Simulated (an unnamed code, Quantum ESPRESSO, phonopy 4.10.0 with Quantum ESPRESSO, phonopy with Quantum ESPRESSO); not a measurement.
# BaZr (Pm-3m): converging finite-displacement phonons, part 2 of 2

Aim: how the phonons of BaZr (Pm-3m) from displaced cells move with one setting.

Quantum ESPRESSO 7.5; DFT LDA, scalar-relativistic, plane waves, JTH PAW pseudopotentials (first level; the others are named where they enter).

So far, highest optical zone-centre mode (no LO-TO term) (cm⁻¹): step 5 (force constants by phonopy, k mesh 13×13×13) 121; step 7 (k-mesh 4×4×4) 122.

The structure was built from a prototype and need not be the compound's stable phase.

### Step 10. Force constants by phonopy, k mesh 6×6×6

Input file phonons.py:

```python
import numpy as np
import phonopy

ph = phonopy.load('phonopy_disp.yaml', produce_fc=False, is_nac=False)
f = np.load('forces.npy')
ph.forces = f - f.mean(axis=1, keepdims=True)
ph.produce_force_constants()
ph.symmetrize_force_constants()
ph.run_qpoints([[0, 0, 0]])
print('THz', np.round(ph.qpoints.frequencies[0], 3))
ph.set_irreps([0, 0, 0], degeneracy_tolerance=0.05)
ph.show_irreps()
```

Launch:

```console
$ python phonons.py
```

The log of the run:

```text
THz [0.   0.   0.   3.54 3.54 3.54]

-------------------------------
  Irreducible representations
-------------------------------
q-point: [0. 0. 0.]
Point group: m-3m
Point group at q-point: m-3m

Original rotation matrices:

     1         2         3         4         5         6
 --------  --------  --------  --------  --------  --------
  1  0  0  -1  0  0   0 -1  0   0  1  0  -1  0  0   1  0  0
  0  1  0   0 -1  0   1  0  0  -1  0  0   0 -1  0   0  1  0
  0  0  1   0  0 -1   0  0  1   0  0 -1   0  0  1   0  0 -1

     7         8         9        10        11        12
 --------  --------  --------  --------  --------  --------
[...]
13        14        15        16        17        18
 --------  --------  --------  --------  --------  --------
[...]
37        38        39        40        41        42
[...]
43        44        45        46        47        48
[...]
Transformation matrix:

 1.000  0.000  0.000
 0.000  1.000  0.000
 0.000  0.000  1.000

Rotation matrices after transformation matrix:

[...]
C4        S4       C4^2       sgh       C2        sgd
[...]
C4^2       sgh       C2        sgd       C3        S6
[...]
C2        sgd       C3        S6        C4        S4
[...]
C3        S6        C2        sgd       C3        S6
[...]
C4        S4        C3        S6        C4        S4
[...]
C3        S6        C2        sgd       C3        S6
 --------  --------  --------  --------  --------  --------
[...]
C2        sgd       C3        S6        C4        S4
 --------  --------  --------  --------  --------  --------
[...]
0  0 -1   0  0  1   0  0 -1   0  0  1   0  0 -1   0  0  1
  0 -1  0   0  1  0  -1  0  0   1  0  0   0  1  0   0 -1  0

Character table:

  1 (  -0.000): T1u
    ( 3,   0.0) ( 3, 180.0) ( 1,   0.0) ( 1, 180.0) ( 1, 180.0) ( 1,   0.0)
    ( 1,   0.0) ( 1, 180.0) ( 1, 180.0) ( 1,   0.0) ( 1, 180.0) ( 1,   0.0)
    ( 1, 180.0) ( 1,   0.0) ( 1, 180.0) ( 1,   0.0) ( 0,   0.0) ( 0,   0.0)
[...]
4 (   3.540): T1u
[...]
( 0,   0.0) ( 0,   0.0) ( 1, 180.0) ( 1,   0.0) ( 0,   0.0) ( 0,   0.0)
    ( 1, 180.0) ( 1,   0.0) ( 0,   0.0) ( 0,   0.0) ( 1,   0.0) ( 1, 180.0)
```

The highest optical mode goes from 120.9 cm⁻¹ in the first run to 118.1 cm⁻¹ in the same cell.

### Step 11. Side by side: Quantum ESPRESSO LDA JTH PAW 40 (own cell), k 13x13x13 and Quantum ESPRESSO LDA JTH PAW 40, k 6x6x6

Modes are paired by rank here, not by symmetry.

Numbers from this step:

| Property | Result |
| --- | --- |
| root-mean-square difference | 2.85 cm⁻¹ |
| largest difference | 2.85 cm⁻¹ |

Mode numbers are those of the first run; the acoustic modes at Γ are left out. Frequencies side by side, by row:

| q (reciprocal lattice) | mode | Quantum ESPRESSO LDA JTH PAW 40 (own cell), k 13x13x13 (cm⁻¹) | Quantum ESPRESSO LDA JTH PAW 40, k 6x6x6 (cm⁻¹) |
| --- | --- | --- | --- |
| 0 0 0 | 4 | 120.9 | 118.1 |
| 0 0 0 | 5 | 120.9 | 118.1 |
| 0 0 0 | 6 | 120.9 | 118.1 |

The largest difference on the solved modes is 2.9 cm⁻¹, 2.4 % of the first level's highest frequency.

### Step 12. Forces on displaced atoms, k mesh 9×9×9

Input file forces.py:

```python
import os
import numpy as np
from ase.io import read, write
from ase.calculators.espresso import Espresso, EspressoProfile
from glob import glob

def calculator(label):
    return Espresso(profile=EspressoProfile(command='mpirun -n 4 pw.x -nk 4', pseudo_dir=os.path.abspath('pseudo')), directory=label,
                    pseudopotentials={'Ba': 'Ba.upf', 'Zr': 'Zr.upf'}, kpts=(9, 9, 9),
                    input_data=dict(ecutwfc=40.0, ecutrho=200.0, occupations='smearing', smearing='fd', degauss=0.00735, conv_thr=1e-10,
                                    mixing_beta=0.7, electron_maxstep=200, tprnfor=True, tstress=False, disk_io='none'))

forces = []
for name in sorted(glob('POSCAR-*')):
    atoms = read(name, format='vasp')
    atoms.calc = calculator(name.replace('POSCAR', 'disp'))
    forces.append(atoms.get_forces())
    print(name, 'energy', round(atoms.get_potential_energy(), 6), 'eV  largest force', round(float(abs(forces[-1]).max()), 5), 'eV/A', flush=True)
np.save('forces.npy', np.array(forces))
```

Input file POSCAR:

```
Ba Zr
 1.0000000000000000
     3.8980397999999972    0.0000000000000000    0.0000000000000000
     0.0000000000000000    3.8980397999999972    0.0000000000000000
     0.0000000000000000    0.0000000000000000    3.8980397999999972
 Ba  Zr 
   1   1
Direct
  0.0000000000000000  0.0000000000000000  0.0000000000000000
  0.5000000000000000  0.5000000000000000  0.5000000000000000
```

Input file displace.py:

```python
import phonopy
from phonopy.interface.calculator import read_crystal_structure, write_supercells_with_displacements

cell, info = read_crystal_structure('POSCAR', interface_mode='vasp')
ph = phonopy.Phonopy(cell, supercell_matrix=[1, 1, 1], primitive_matrix='P')
ph.generate_displacements(distance=0.02)
write_supercells_with_displacements('vasp', ph.supercell, ph.supercells_with_displacements)
ph.save('phonopy_disp.yaml')
print(len(ph.supercells_with_displacements), 'displaced supercells of', len(ph.supercell), 'atoms')
```

Launch:

```console
$ python displace.py
$ python forces.py
```

The log of the run:

```text
POSCAR-001 energy -9833.39525 eV  largest force 0.059 eV/A
POSCAR-002 energy -9833.39525 eV  largest force 0.059 eV/A
```

The largest force component is 0.059 eV/Å.

### Step 13. From forces to phonons, k mesh 9×9×9

phonons.py is that of step 10.

Launch:

```console
$ python phonons.py
```

The log of the run:

```text
THz [-0.    -0.    -0.     3.627  3.627  3.627]

-------------------------------
  Irreducible representations
-------------------------------
q-point: [0. 0. 0.]
Point group: m-3m
Point group at q-point: m-3m

Original rotation matrices:

     1         2         3         4         5         6
 --------  --------  --------  --------  --------  --------
  1  0  0  -1  0  0   0 -1  0   0  1  0  -1  0  0   1  0  0
  0  1  0   0 -1  0   1  0  0  -1  0  0   0 -1  0   0  1  0
  0  0  1   0  0 -1   0  0  1   0  0 -1   0  0  1   0  0 -1

     7         8         9        10        11        12
 --------  --------  --------  --------  --------  --------
[...]
13        14        15        16        17        18
 --------  --------  --------  --------  --------  --------
[...]
37        38        39        40        41        42
[...]
43        44        45        46        47        48
[...]
Transformation matrix:

 1.000  0.000  0.000
 0.000  1.000  0.000
 0.000  0.000  1.000

[...]
C4        S4       C4^2       sgh       C2        sgd
[...]
C4^2       sgh       C2        sgd       C3        S6
[...]
C2        sgd       C3        S6        C4        S4
[...]
C3        S6        C2        sgd       C3        S6
[...]
C4        S4        C3        S6        C4        S4
[...]
C3        S6        C2        sgd       C3        S6
 --------  --------  --------  --------  --------  --------
[...]
C2        sgd       C3        S6        C4        S4
 --------  --------  --------  --------  --------  --------
[...]
0  0 -1   0  0  1   0  0 -1   0  0  1   0  0 -1   0  0  1
  0 -1  0   0  1  0  -1  0  0   1  0  0   0  1  0   0 -1  0

Character table:

  1 (  -0.000): T1u
    ( 3,   0.0) ( 3, 180.0) ( 1,   0.0) ( 1, 180.0) ( 1, 180.0) ( 1,   0.0)
    ( 1,   0.0) ( 1, 180.0) ( 1, 180.0) ( 1,   0.0) ( 1, 180.0) ( 1,   0.0)
    ( 1, 180.0) ( 1,   0.0) ( 1, 180.0) ( 1,   0.0) ( 0,   0.0) ( 0,   0.0)
[...]
4 (   3.627): T1u
[...]
( 0,   0.0) ( 0,   0.0) ( 1, 180.0) ( 1,   0.0) ( 0,   0.0) ( 0,   0.0)
    ( 1, 180.0) ( 1,   0.0) ( 0,   0.0) ( 0,   0.0) ( 1,   0.0) ( 1, 180.0)
```

The highest optical mode goes from 120.9 cm⁻¹ in the first run to 121.0 cm⁻¹ in the same cell.

### Step 14. The two compared: Quantum ESPRESSO LDA JTH PAW 40 (own cell), k 13x13x13 and Quantum ESPRESSO LDA JTH PAW 40, k 9x9x9

Modes are paired by rank here, not by symmetry.

Numbers from this step:

```
root-mean-square difference : 0.06 cm⁻¹
largest difference          : 0.06 cm⁻¹
```

Mode numbers are those of the first run; the acoustic modes at Γ are left out. Frequencies side by side, by row:

```
q (reciprocal lattice)  mode  Quantum ESPRESSO LDA JTH PAW 40 (own cell), k 13x13x13 (cm⁻¹)  Quantum ESPRESSO LDA JTH PAW 40, k 9x9x9 (cm⁻¹)
                 0 0 0     4                                                          120.9                                              121
                 0 0 0     5                                                          120.9                                              121
                 0 0 0     6                                                          120.9                                              121
```

The largest difference on the solved modes is 0.06 cm⁻¹, 0.050 % of the first level's highest frequency.

### Step 15. Displaced cells, k mesh 12×12×12

forces.py, as its differences from that of step 12:

```diff
@@ -8,3 +8,3 @@
     return Espresso(profile=EspressoProfile(command='mpirun -n 4 pw.x -nk 4', pseudo_dir=os.path.abspath('pseudo')), directory=label,
-                    pseudopotentials={'Ba': 'Ba.upf', 'Zr': 'Zr.upf'}, kpts=(9, 9, 9),
+                    pseudopotentials={'Ba': 'Ba.upf', 'Zr': 'Zr.upf'}, kpts=(12, 12, 12),
                     input_data=dict(ecutwfc=40.0, ecutrho=200.0, occupations='smearing', smearing='fd', degauss=0.00735, conv_thr=1e-10,
```

POSCAR is that of step 12.

displace.py is that of step 12.

Launch:

```console
$ python displace.py
$ python forces.py
```

The log of the run:

```text
POSCAR-001 energy -9833.396542 eV  largest force 0.05887 eV/A
POSCAR-002 energy -9833.396542 eV  largest force 0.05886 eV/A
```

The largest force component is 0.059 eV/Å.

### Step 16. Force constants by phonopy, k mesh 12×12×12

phonons.py is that of step 13.

Launch:

```console
$ python phonons.py
```

The log of the run:

```text
THz [0.    0.    0.    3.623 3.623 3.623]

-------------------------------
  Irreducible representations
-------------------------------
q-point: [0. 0. 0.]
Point group: m-3m
Point group at q-point: m-3m

Original rotation matrices:

     1         2         3         4         5         6
 --------  --------  --------  --------  --------  --------
  1  0  0  -1  0  0   0 -1  0   0  1  0  -1  0  0   1  0  0
  0  1  0   0 -1  0   1  0  0  -1  0  0   0 -1  0   0  1  0
  0  0  1   0  0 -1   0  0  1   0  0 -1   0  0  1   0  0 -1

     7         8         9        10        11        12
 --------  --------  --------  --------  --------  --------
[...]
13        14        15        16        17        18
 --------  --------  --------  --------  --------  --------
[...]
37        38        39        40        41        42
[...]
43        44        45        46        47        48
[...]
Transformation matrix:

 1.000  0.000  0.000
 0.000  1.000  0.000
 0.000  0.000  1.000

Rotation matrices after transformation matrix:

[...]
C4        S4       C4^2       sgh       C2        sgd
[...]
C4^2       sgh       C2        sgd       C3        S6
[...]
C2        sgd       C3        S6        C4        S4
[...]
C3        S6        C2        sgd       C3        S6
[...]
C4        S4        C3        S6        C4        S4
[...]
C3        S6        C2        sgd       C3        S6
 --------  --------  --------  --------  --------  --------
[...]
C2        sgd       C3        S6        C4        S4
 --------  --------  --------  --------  --------  --------
[...]
0  0 -1   0  0  1   0  0 -1   0  0  1   0  0 -1   0  0  1
  0 -1  0   0  1  0  -1  0  0   1  0  0   0  1  0   0 -1  0

Character table:

  1 (   0.000): T1u
    ( 3,   0.0) ( 3, 180.0) ( 1,   0.0) ( 1, 180.0) ( 1, 180.0) ( 1,   0.0)
    ( 1,   0.0) ( 1, 180.0) ( 1, 180.0) ( 1,   0.0) ( 1, 180.0) ( 1,   0.0)
    ( 1, 180.0) ( 1,   0.0) ( 1, 180.0) ( 1,   0.0) ( 0,   0.0) ( 0,   0.0)
[...]
4 (   3.623): T1u
[...]
( 0,   0.0) ( 0,   0.0) ( 1, 180.0) ( 1,   0.0) ( 0,   0.0) ( 0,   0.0)
    ( 1, 180.0) ( 1,   0.0) ( 0,   0.0) ( 0,   0.0) ( 1,   0.0) ( 1, 180.0)
```

The highest optical mode goes from 120.9 cm⁻¹ in the first run to 120.8 cm⁻¹ in the same cell.

### Step 17. Side by side: Quantum ESPRESSO LDA JTH PAW 40 (own cell), k 13x13x13 and Quantum ESPRESSO LDA JTH PAW 40, k 12x12x12

Modes are paired by rank here, not by symmetry.

Numbers from this step:

```yaml
root_mean_square_difference: 0.08 cm⁻¹
largest_difference: 0.08 cm⁻¹
```

Mode numbers are those of the first run; the acoustic modes at Γ are left out. Frequencies side by side, by row:

```csv
q (reciprocal lattice),mode,"Quantum ESPRESSO LDA JTH PAW 40 (own cell), k 13x13x13 (cm⁻¹)","Quantum ESPRESSO LDA JTH PAW 40, k 12x12x12 (cm⁻¹)"
0 0 0,4,120.9,120.8
0 0 0,5,120.9,120.8
0 0 0,6,120.9,120.8
```

The largest difference on the solved modes is 0.08 cm⁻¹, 0.066 % of the first level's highest frequency.

### Step 18. The ladder

Results are set side by side.

Optical modes at the zone centre, no LO-TO term. Levels:

```csv
level,volume (Å³/atom),highest (cm⁻¹),median (cm⁻¹),lowest optical (cm⁻¹),imaginary modes
"Quantum ESPRESSO LDA JTH PAW 40 (own cell), k 13x13x13",29.61,120.9,120.9,120.9,0
"Quantum ESPRESSO LDA JTH PAW 40, k 4x4x4",29.61,122.2,122.2,122.2,0
"Quantum ESPRESSO LDA JTH PAW 40, k 6x6x6",29.61,118.1,118.1,118.1,0
"Quantum ESPRESSO LDA JTH PAW 40, k 9x9x9",29.61,121,121,121,0
"Quantum ESPRESSO LDA JTH PAW 40, k 12x12x12",29.61,120.8,120.8,120.8,0
```

The highest mode spans 118.1 to 122.2 cm⁻¹ over the rows.

### Step 19. Outcome

| Property | Result |
| --- | --- |
| space group after relaxation | Pm-3m |
| highest and lowest optical mode, Quantum ESPRESSO LDA JTH PAW 40 (own cell), k 13x13x13 | 121 and 121 cm⁻¹ |
| highest and lowest optical mode, Quantum ESPRESSO LDA JTH PAW 40, k 4x4x4 | 122 and 122 cm⁻¹ |
| highest and lowest optical mode, Quantum ESPRESSO LDA JTH PAW 40, k 6x6x6 | 118 and 118 cm⁻¹ |
| highest and lowest optical mode, Quantum ESPRESSO LDA JTH PAW 40, k 9x9x9 | 121 and 121 cm⁻¹ |
| highest and lowest optical mode, Quantum ESPRESSO LDA JTH PAW 40, k 12x12x12 | 121 and 121 cm⁻¹ |
| highest optical zone-centre mode (no LO-TO term) (first level) | 120.9 cm⁻¹ |

**Reading.** Of the settings tried, k 9x9x9 and k 12x12x12 hold all modes within 1 cm⁻¹ of the first run, whose highest mode lies at 121 cm⁻¹. With Quantum ESPRESSO LDA the optical modes of BaZr at the zone centre lie at 121 cm⁻¹, so it is stable at Γ. No row of the table has an imaginary mode at the zone centre; other wavevectors were not solved. Against the first run, k 9x9x9 comes nearest (0.1 cm⁻¹ at most) and k 6x6x6 is farthest (2.9 cm⁻¹). The first run is the reference of this series, not a converged limit; all members share its relaxed cell. These are harmonic frequencies at zero temperature: anharmonic shifts and linewidths and thermal expansion are left out. Spin-orbit coupling is left out, which can matter for the heavy elements here. In a metal the frequencies hang on the k mesh and the smearing, most of all near Kohn anomalies. The unnamed code's run uses PAW files made for PBE under another functional. The structure is a hypothetical one, built on a prototype.

[Host names and launcher messages were left out of these logs when they were recorded.]

[Logs are printed without paths, hosts, clocks, repeated set-up lines and the standing remarks that a program may print on its own settings, such as how far it seeks lower states.]

[Hosts, paths, dates, database ids (printed as entryN), source tags and the programs' standing remarks are cut or masked in the printed files.]
